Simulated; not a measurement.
**Simulated STM of Al(100)-p(2x2)-K surface alloy**

What would an STM show on Al(100)-p(2x2)-K surface alloy at several biases?

Calculated with an electronic-structure code; plane-wave DFT, LDA, built-in PAW, in the first sound run; inputs show where later runs differ.

This is a report of a sequence of runs, with most program output left out.

### 1. Starting point

The cell holds 16 atoms: 15 Al and 1 K. Its edges and angles: a = 5.728 Å, b = 5.728 Å, c = 24.687 Å, α = 90.0°, β = 90.0°, γ = 90.0°. Vacuum lies along c.

### 2. Relaxation

The structure is relaxed first, because levels and dipoles at a surface follow the positions of the outer atoms.

The input, input.yaml:

```yaml
crystal:
  lattice:
    - [5.7275649276, 0.0, 0.0]
    - [0.0, 5.7275649276, 0.0]
    - [0.0, 0.0, 24.687]
  atoms:
    - { symbol: Al, position: [0.25, 0.25, 0.3443107709] }
    - { symbol: Al, position: [0.25, 0.75, 0.3443107709] }
    - { symbol: Al, position: [0.75, 0.25, 0.3443107709] }
    - { symbol: Al, position: [0.75, 0.75, 0.3443107709] }
    - { symbol: Al, position: [0.0, 0.0, 0.4263377486] }
    - { symbol: Al, position: [0.0, 0.5, 0.4263377486] }
    - { symbol: Al, position: [0.5, 0.0, 0.4263377486] }
    - { symbol: Al, position: [0.5, 0.5, 0.4263377486] }
    - { symbol: Al, position: [0.25, 0.25, 0.5083647264] }
    - { symbol: Al, position: [0.25, 0.75, 0.5083647264] }
    - { symbol: Al, position: [0.75, 0.25, 0.5083647264] }
    - { symbol: Al, position: [0.75, 0.75, 0.5083647264] }
    - { symbol: Al, position: [0.0, 0.0, 0.5903917041] }
    - { symbol: Al, position: [0.0, 0.5, 0.5903917041] }
    - { symbol: Al, position: [0.5, 0.0, 0.5903917041] }
    - { symbol: K, position: [0.5, 0.5, 0.6556892291] }
kpoints:
  mp_grid: { grid: [5, 5, 1] }
hamiltonian:
  xc: lda
scf:
  occupations: { method: fermi_dirac, width: 0.1 }
  convergence: { dr2_threshold: 1.0e-08 }
efield:
  axis: 3
  dipole_correction: true
  ramp_position: 0.97
  ramp_width: 0.06
relax:
  f_tol: 0.015
  max_steps: 90
  constraints: [{ sites: [0, 1, 2, 3, 4, 5, 6, 7] }]
output:
  write_potential: true
  write_density: true
  volumetric_format: npy
```

Started as:

```bash
$ dft run input.yaml --threads 2 --pin off --max-ram 3072MiB --backend cpu --events-out ev --progress --plain --runs-dir out
```

Wall time 73 s (2 threads of Arm Neoverse N1, shared host); peak memory 0.78 GiB; 2.3 min of CPU time.

The steps of the relaxation:

| step | energy less that of the first step (eV) | largest force component (eV/Å) |
| --- | --- | --- |
| 1 | 0.0000 | 0.6385 |
| 2 | -0.1418 | 0.0766 |
| 3 | -0.1433 | 0.0167 |
| 4 | -0.1435 | 0.0077 |

Forces are held to the 8 operations that the run works with; a distortion that breaks them can't arise in this run.

The atoms that moved most (Å):

| atom | dx | dy | dz | length |
| --- | --- | --- | --- | --- |
| Al14 | 0.000 | 0.000 | -0.149 | 0.149 |
| Al15 | 0.000 | 0.000 | -0.149 | 0.149 |
| Al13 | 0.000 | 0.000 | 0.062 | 0.062 |
| K16 | 0.000 | 0.000 | -0.061 | 0.061 |
| Al9 | 0.012 | 0.012 | 0.047 | 0.050 |
| Al10 | 0.012 | -0.012 | 0.047 | 0.050 |
| Al11 | -0.012 | 0.012 | 0.047 | 0.050 |
| Al12 | -0.012 | -0.012 | 0.047 | 0.050 |

Numbers from this step:

```yaml
energy_at_zero_smearing: -9185.4363 eV
work_function_upper_face: 2.293 eV
work_function_lower_face: 4.474 eV
dipole_along_the_normal: 0.3954 e·Å
step_between_the_vacuum_levels: -2.181 eV
```

The relaxation took 4 steps and lowered the energy by 0.14 eV; the largest force on the free atoms ends at 0.0077 eV/Å.

The work function of the upper face is 2.29 eV.

### 3. Band densities for the images

This step: plane-wave DFT, LDA, built-in PAW; Tersoff-Hamann images.

In the Tersoff-Hamann model the current follows the density of the states between the Fermi level and the bias, at the tip's place. That density is a faint tail, so the mesh is dense, empty bands are added and converged tightly, and narrow windows give the spectrum.

The input, input.yaml:

```yaml
crystal:
  lattice:
    - [5.7275649276, 0.0, 0.0]
    - [0.0, 5.7275649276, 0.0]
    - [0.0, 0.0, 24.687]
  atoms:
    - { symbol: Al, position: [0.25, 0.25, 0.3443107709] }
    - { symbol: Al, position: [0.25, 0.75, 0.3443107709] }
    - { symbol: Al, position: [0.75, 0.25, 0.3443107709] }
    - { symbol: Al, position: [0.75, 0.75, 0.3443107709] }
    - { symbol: Al, position: [0.0, 0.0, 0.4263377486] }
    - { symbol: Al, position: [0.0, 0.5, 0.4263377486] }
    - { symbol: Al, position: [0.5, 0.0, 0.4263377486] }
    - { symbol: Al, position: [0.5, 0.5, 0.4263377486] }
    - { symbol: Al, position: [0.2520888426, 0.2520888426, 0.5102709948] }
    - { symbol: Al, position: [0.2520888426, 0.7479111574, 0.5102709948] }
    - { symbol: Al, position: [0.7479111574, 0.2520888426, 0.5102709948] }
    - { symbol: Al, position: [0.7479111574, 0.7479111574, 0.5102709948] }
    - { symbol: Al, position: [0.0, 0.0, 0.5929211139] }
    - { symbol: Al, position: [0.0, 0.5, 0.5843502265] }
    - { symbol: Al, position: [0.5, 0.0, 0.5843502265] }
    - { symbol: K, position: [0.5, 0.5, 0.6532212348] }
kpoints:
  mp_grid: { grid: [10, 10, 1] }
hamiltonian:
  xc: lda
scf:
  occupations: { method: fermi_dirac, width: 0.05 }
  convergence: { dr2_threshold: 1.0e-09 }
  n_extra_bands: 31
efield:
  axis: 3
  dipole_correction: true
  ramp_position: 0.97
  ramp_width: 0.06
output:
  band_densities:
    - { e_range: [-0.3, 0] }
    - { e_range: [-1.0, 0] }
    - { e_range: [-2.0, 0] }
    - { e_range: [0, 0.3] }
    - { e_range: [0, 1.0] }
    - { e_range: [0, 2.0] }
    - { e_range: [-2.0, -1.8] }
    - { e_range: [-1.8, -1.6] }
    - { e_range: [-1.6, -1.4] }
    - { e_range: [-1.4, -1.2] }
    - { e_range: [-1.2, -1.0] }
    - { e_range: [-1.0, -0.8] }
    - { e_range: [-0.8, -0.6] }
    - { e_range: [-0.6, -0.4] }
    - { e_range: [-0.4, -0.2] }
    - { e_range: [-0.2, 0.0] }
    - { e_range: [0.0, 0.2] }
    - { e_range: [0.2, 0.4] }
    - { e_range: [0.4, 0.6] }
    - { e_range: [0.6, 0.8] }
    - { e_range: [0.8, 1.0] }
    - { e_range: [1.0, 1.2] }
    - { e_range: [1.2, 1.4] }
    - { e_range: [1.4, 1.6] }
    - { e_range: [1.6, 1.8] }
    - { e_range: [1.8, 2.0] }
  band_residual_tolerance: 0.0001
  dos: { projected: true, e_range: [-5, 4] }
  write_potential: true
  write_density: true
  volumetric_format: npy
```

It took 2.2 min on 2 threads; peak memory 1.5 GiB; 4.4 min of CPU time.

This step gave:

- energy at zero smearing: -9185.4803 eV
- work function, upper face: 2.235 eV
- work function, lower face: 4.439 eV
- dipole along the normal: 0.3995 e·Å
- decay constant at -0.3 V: 0.9051 Å⁻¹
- decay constant at -1 V: 0.9342 Å⁻¹
- decay constant at -2 V: 0.9557 Å⁻¹
- decay constant at +0.3 V: 0.8547 Å⁻¹
- decay constant at +1 V: 0.5661 Å⁻¹
- step between the vacuum levels: -2.203 eV

Tip height over the top atom over a1 and a2. Constant current at the density 4.862e-05 e/Å^3, sample bias -0.3 V.

Ten even steps from '_' (2.32 Å) to '@' (2.62 Å):
```
______..::--++**##%%%%%%##**++--::..____
____....::--++**##%%%%%%##**++--::....__
......::--==++**####%%####**++==--::....
::::::----==++**##########**++==----::::
==----======++****######****++======----
++++++++++++++**##########**++++++++++++
**************####%%%%%%####************
##########**####%%%%@@%%%%####**########
%%%%%%########%%%%@@@@@@%%%%########%%%%
%%%%%%%%######%%@@@@@@@@@@%%######%%%%%%
%%%%%%########%%%%@@@@@@%%%%########%%%%
##########**####%%%%@@%%%%####**########
**************####%%%%%%####************
++++++++++++++**##########**++++++++++++
==----======++****######****++======----
::::::----==++**##########**++==----::::
......::--==++**####%%####**++==--::....
____....::--++**##%%%%%%##**++--::....__
______..::--++**##%%%%%%##**++--::..____
______..::==++**##%%%%%%##**++==::..____
```
Columns: a1 from 0 to 0.95; rows upwards: a2 from 0 to 0.95.

Tip height over the top atom over a1 and a2. Constant current at the density 3.414e-06 e/Å^3, sample bias -0.3 V.

Ten even steps from '0' (3.83 Å) to '9' (4.12 Å):
```
00012345666665432100
00112345666665432110
11123455677765543211
22233456677766543322
33344566777776654433
44455667888887665544
55556678889888766555
66666788999998876666
66677788999998877766
66677789999999877766
66677788999998877766
66666788999998876666
55556678889888766555
44455667888887665544
33344566777776654433
22233456677766543322
11123455677765543211
00112345666665432110
00012345666665432100
00012345666665432100
```
Columns: a1 from 0 to 0.95; rows upwards: a2 from 0 to 0.95.

Tip height over the top atom over a1 and a2. Constant current at the density 3.327e-04 e/Å^3, sample bias -2 V.

Ten even steps from '_' (2.43 Å) to '@' (2.57 Å):
```
________..--++**%%@@@@@@%%**++--..______
______....--==**##%%@@%%##**==--....____
____....::--==++##%%%%%%##++==--::....__
......::::--==++**######**++==--::::....
------------====++******++====----------
++++============++++++++++============++
##****++++======++++++++++======++++****
%%%%####**++++++++++++++++++++++**####%%
@@@@%%%%##**++++++++++++++++++**##%%%%@@
@@@@@@%%##**++++++++++++++++++**##%%@@@@
@@@@%%%%##**++++++++++++++++++**##%%%%@@
%%%%####**++++++++++++++++++++++**####%%
##****++++======++++++++++======++++****
++++============++++++++++============++
------------====++******++====----------
......::::--==++**######**++==--::::....
____....::--==++##%%%%%%##++==--::....__
______....--==**##%%@@%%##**==--....____
________..--++**%%@@@@@@%%**++--..______
________..--++##%%@@@@@@%%##++--..______
```
Columns: a1 from 0 to 0.95; rows upwards: a2 from 0 to 0.95.

Tip height over the top atom over a1 and a2. Constant current at the density 2.021e-05 e/Å^3, sample bias -2 V.

Ten even steps from '_' (3.90 Å) to '@' (4.07 Å):
```
______..::--==++**######**++==--::..____
____....::--++++**######**++++--::....__
......::--==++****######****++==--::....
::::::--====++**##########**++====--::::
------====++**####%%%%%%####**++====----
====++++++**####%%%%%%%%%%####**++++++==
++++++****####%%%%@@@@@@%%%%####****++++
********####%%%%@@@@@@@@@@%%%%####******
##########%%%%@@@@@@@@@@@@@@%%%%########
##########%%%%@@@@@@@@@@@@@@%%%%########
##########%%%%@@@@@@@@@@@@@@%%%%########
********####%%%%@@@@@@@@@@%%%%####******
++++++****####%%%%@@@@@@%%%%####****++++
====++++++**####%%%%%%%%%%####**++++++==
------====++**####%%%%%%####**++====----
::::::--====++**##########**++====--::::
......::--==++****######****++==--::....
____....::--++++**######**++++--::....__
______..::--==++**######**++==--::..____
______..::--==++**######**++==--::..____
```
Columns: a1 from 0 to 0.95; rows upwards: a2 from 0 to 0.95.

Density over a1 and a2. Constant height 4 Å over the top atom, sample bias -1 V.

Values in units of 1e-5 e/Å³, 12 rows by 16 columns, each cell a mean:
```
0.8 0.9 0.9 0.9 1.0 1.1 1.2 1.2 1.2 1.2 1.2 1.1 1.0 0.9 0.9 0.8
0.9 0.9 0.9 1.0 1.1 1.1 1.2 1.2 1.3 1.2 1.2 1.1 1.0 1.0 0.9 0.9
1.0 1.0 1.0 1.1 1.1 1.2 1.2 1.3 1.3 1.3 1.2 1.2 1.1 1.1 1.0 1.0
1.1 1.1 1.1 1.2 1.2 1.3 1.3 1.4 1.4 1.3 1.3 1.3 1.2 1.2 1.1 1.1
1.2 1.2 1.2 1.2 1.3 1.3 1.4 1.4 1.4 1.4 1.4 1.3 1.3 1.2 1.2 1.2
1.2 1.2 1.2 1.3 1.3 1.4 1.4 1.4 1.4 1.4 1.4 1.4 1.3 1.3 1.2 1.2
1.2 1.2 1.2 1.3 1.3 1.3 1.4 1.4 1.4 1.4 1.4 1.3 1.3 1.2 1.2 1.2
1.1 1.1 1.2 1.2 1.2 1.3 1.3 1.4 1.4 1.4 1.3 1.3 1.2 1.2 1.2 1.1
1.0 1.0 1.1 1.1 1.2 1.2 1.3 1.3 1.3 1.3 1.3 1.2 1.1 1.1 1.1 1.0
0.9 0.9 1.0 1.0 1.1 1.2 1.2 1.3 1.3 1.2 1.2 1.1 1.1 1.0 1.0 0.9
0.9 0.9 0.9 1.0 1.0 1.1 1.2 1.2 1.2 1.2 1.2 1.1 1.0 1.0 0.9 0.9
0.8 0.8 0.9 0.9 1.0 1.1 1.2 1.2 1.2 1.2 1.2 1.1 1.0 0.9 0.9 0.8
```
Columns: a1 from 0 to 0.95; rows upwards: a2 from 0 to 0.95.

Local density of states 4 A over the top atom against energy, zero at the Fermi level; values in e/(Å³ eV):

| energy (eV) | mean over the cell | over K (atom 16) | over Al (atom 13) |
| --- | --- | --- | --- |
| -1.90 | 4.3e-6 | 4.2e-6 | 4.2e-6 |
| -1.70 | 6.8e-6 | 6.2e-6 | 7.1e-6 |
| -1.50 | 8.9e-6 | 7.8e-6 | 9.5e-6 |
| -1.30 | 7.9e-6 | 8.3e-6 | 7.4e-6 |
| -1.10 | 1.5e-5 | 1.6e-5 | 1.4e-5 |
| -0.90 | 4.7e-6 | 3.6e-6 | 6.0e-6 |
| -0.70 | 1.7e-5 | 2.0e-5 | 1.0e-5 |
| -0.50 | 1.5e-5 | 2.0e-5 | 9.3e-6 |
| -0.30 | 1.0e-5 | 1.5e-5 | 6.7e-6 |
| -0.10 | 1.1e-5 | 1.4e-5 | 8.9e-6 |
| 0.10 | 2.5e-5 | 4.1e-5 | 9.6e-6 |
| 0.30 | 2.7e-5 | 4.1e-5 | 8.8e-6 |
| 0.50 | 2.2e-5 | 3.6e-5 | 1.0e-5 |
| 0.70 | 5.1e-5 | 8.0e-5 | 2.8e-5 |
| 0.90 | 5.4e-4 | 6.1e-4 | 4.8e-4 |
| 1.10 | 0.00170 | 0.00211 | 0.00138 |
| 1.30 | 0.00205 | 0.00241 | 0.00173 |
| 1.50 | 0.00107 | 0.00140 | 8.0e-4 |
| 1.70 | 0.00186 | 0.00240 | 0.00148 |
| 1.90 | 0.00304 | 0.00342 | 0.00277 |

States from -1 to 0 eV. Table of planar mean of the window's density by height over the top atom:

| height over the top atom (Å) | planar mean of the window's density (e/Å³) |
| --- | --- |
| 1.50 | 9.6e-4 |
| 1.75 | 6.4e-4 |
| 2.00 | 4.2e-4 |
| 2.25 | 2.8e-4 |
| 2.50 | 1.8e-4 |
| 2.75 | 1.2e-4 |
| 3.00 | 7.3e-5 |
| 3.25 | 4.7e-5 |
| 3.50 | 2.9e-5 |
| 3.75 | 1.8e-5 |
| 4.00 | 1.2e-5 |
| 4.25 | 7.2e-6 |
| 4.50 | 4.5e-6 |
| 4.75 | 2.8e-6 |
| 5.00 | 1.8e-6 |
| 5.25 | 1.1e-6 |
| 5.50 | 6.8e-7 |
| 5.75 | 4.2e-7 |
| 6.00 | 2.6e-7 |
| 6.25 | 1.6e-7 |
| 6.50 | 1.0e-7 |
| 6.75 | 6.4e-8 |
| 7.00 | 4.0e-8 |

Projected DOS per atom over height of the atomic layer and energy from the Fermi level. Layers: Al4 Al4 Al4 Al3 K from below.

Values in states/eV, 22 rows by 5 columns, each cell a mean:
```
0.55 0.46 0.47 0.47 0.19
0.60 0.56 0.53 0.60 0.27
0.50 0.46 0.44 0.54 0.23
0.52 0.44 0.47 0.61 0.62
0.51 0.53 0.50 0.55 0.64
0.49 0.40 0.36 0.55 0.62
0.47 0.38 0.32 0.54 0.64
0.62 0.52 0.50 0.68 0.32
0.43 0.31 0.31 0.48 0.08
0.53 0.34 0.37 0.63 0.08
0.51 0.43 0.43 0.57 0.06
0.53 0.35 0.39 0.62 0.08
0.49 0.32 0.37 0.58 0.08
0.53 0.40 0.41 0.63 0.07
0.46 0.35 0.36 0.52 0.04
0.39 0.34 0.34 0.40 0.03
0.40 0.38 0.38 0.43 0.02
0.43 0.34 0.36 0.49 0.04
0.39 0.36 0.37 0.41 0.04
0.30 0.28 0.27 0.32 0.02
0.32 0.33 0.36 0.32 0.01
0.23 0.27 0.26 0.23 0.01
```
Columns: height of the atomic layer (Å) from 8.5 to 16.1 (not evenly spaced); rows upwards: energy from the Fermi level (eV) from -4.97 to 3.92.

Band density in the ca plane at fractional y = 0.500, with atoms of Al and K within 0.2 Å of it.

Ten steps, logarithmic in the rise over the least value, from '0' (0.00 × 1e-2 Å⁻³) to '9' (1.39 × 1e-2 Å⁻³), each cell a mean:
```
66778898779988789986689876532110000000000000
67788899999988899998898876432110000000000000
78889999999888999999988765432110000000000000
78999999988888999998877654332110000000000000
78999999988888999887765544322110000000000000
78888899889988888777654565422110000000000000
78888888668988777776543677422110000000000000
78888887668988777766543676422110000000000000
78888888778988887776643676422110000000000000
78999899989888888877665454322110000000000000
78999999988888999988776554322110000000000000
78899999998888999999887765432110000000000000
67888999999988899999998765432110000000000000
67778899889988889997799876432110000000000000
56777898668987789975589876532110000000000000
```
Columns run along c (16.0 Å, from fractional 0.30 to 0.95 of the cell), rows up along a (5.7 Å). Atoms in or near the plane, at fractional coordinates: Al at (0.43, 0.00), Al at (0.43, 0.50), Al at (0.58, 0.00), K at (0.65, 0.50).

Band density in the ca plane at fractional y = 0.500, with atoms of Al and K within 0.2 Å of it.

Values in units of 1e-2 Å⁻³, 8 rows by 16 columns, each cell a mean:
```
1.2 1.7 2.4 1.9 2.3 1.9 2.7 2.6 3.1 0.7 0.1 0.0 0.0 0.0 0.0 0.0
2.2 2.7 2.7 2.6 2.3 2.8 3.2 2.8 1.7 0.5 0.1 0.0 0.0 0.0 0.0 0.0
2.2 2.5 2.8 2.6 2.6 2.3 1.7 1.1 0.6 0.3 0.1 0.0 0.0 0.0 0.0 0.0
1.4 1.6 2.4 1.4 2.9 1.4 0.8 0.4 1.0 0.7 0.1 0.0 0.0 0.0 0.0 0.0
1.6 1.8 2.6 1.8 2.8 1.6 1.0 0.5 0.8 0.6 0.1 0.0 0.0 0.0 0.0 0.0
2.4 2.7 2.7 2.6 2.5 2.5 2.1 1.5 0.8 0.3 0.1 0.0 0.0 0.0 0.0 0.0
1.9 2.5 2.7 2.7 2.3 2.6 3.4 3.2 2.1 0.5 0.1 0.0 0.0 0.0 0.0 0.0
1.0 1.5 2.2 1.5 2.2 1.7 2.3 2.1 3.4 0.7 0.1 0.0 0.0 0.0 0.0 0.0
```
Columns run along c (16.0 Å, from fractional 0.30 to 0.95 of the cell), rows up along a (5.7 Å). Atoms in or near the plane, at fractional coordinates: Al at (0.43, 0.00), Al at (0.43, 0.50), Al at (0.58, 0.00), K at (0.65, 0.50).

Band density in the ca plane at fractional y = 0.500, with atoms of Al and K within 0.2 Å of it.

Ten steps, logarithmic in the rise over the least value, from '0' (0.00 × 1e-2 Å⁻³) to '9' (9.78 × 1e-2 Å⁻³), each cell a mean:
```
66777888667887778876799976532110000000000000
77777888888887889998999876532110000000000000
78888888888888889999988765432110000000000000
78988888888888888888877654432110000000000000
78888888888888888777665544322110000000000000
77877888888888777766543465321100000000000000
67777888668887766655434676421100000000000000
66767887657887766655434776421100000000000000
67777888778888776665543676421100000000000000
78888889888888887776654444321100000000000000
78888888888888888887776654322110000000000000
78888888888888899988887765432110000000000000
78888889888888889999999876432110000000000000
67777888778887788987899876532110000000000000
66667887667887778876699976532110000000000000
```
Columns run along c (16.0 Å, from fractional 0.30 to 0.95 of the cell), rows up along a (5.7 Å). Atoms in or near the plane, at fractional coordinates: Al at (0.43, 0.00), Al at (0.43, 0.50), Al at (0.58, 0.00), K at (0.65, 0.50).

By hand: a state at energy E under a flat barrier decays with κ = 0.512 √(barrier in eV) Å⁻¹. For the window at +0.3 V the mean barrier is 2.24 − (+0.15) = 2.09 eV, so κ = 0.74 Å⁻¹ for states at the zone centre; the fit gives 0.85 Å⁻¹. It is larger, as for states with momentum along the surface, which decay faster.

Over the biases and setpoints the corrugation runs from 0.14 to 0.88 Å.

[end of part 1 of 2]

[Logs are printed without paths, hosts, clocks, repeated set-up lines and the standing remarks that a program may print on its own settings, such as how far it seeks lower states.]

[Hosts, paths, dates, database ids (printed as entryN), source tags and the programs' standing remarks are cut or masked in the printed files.]
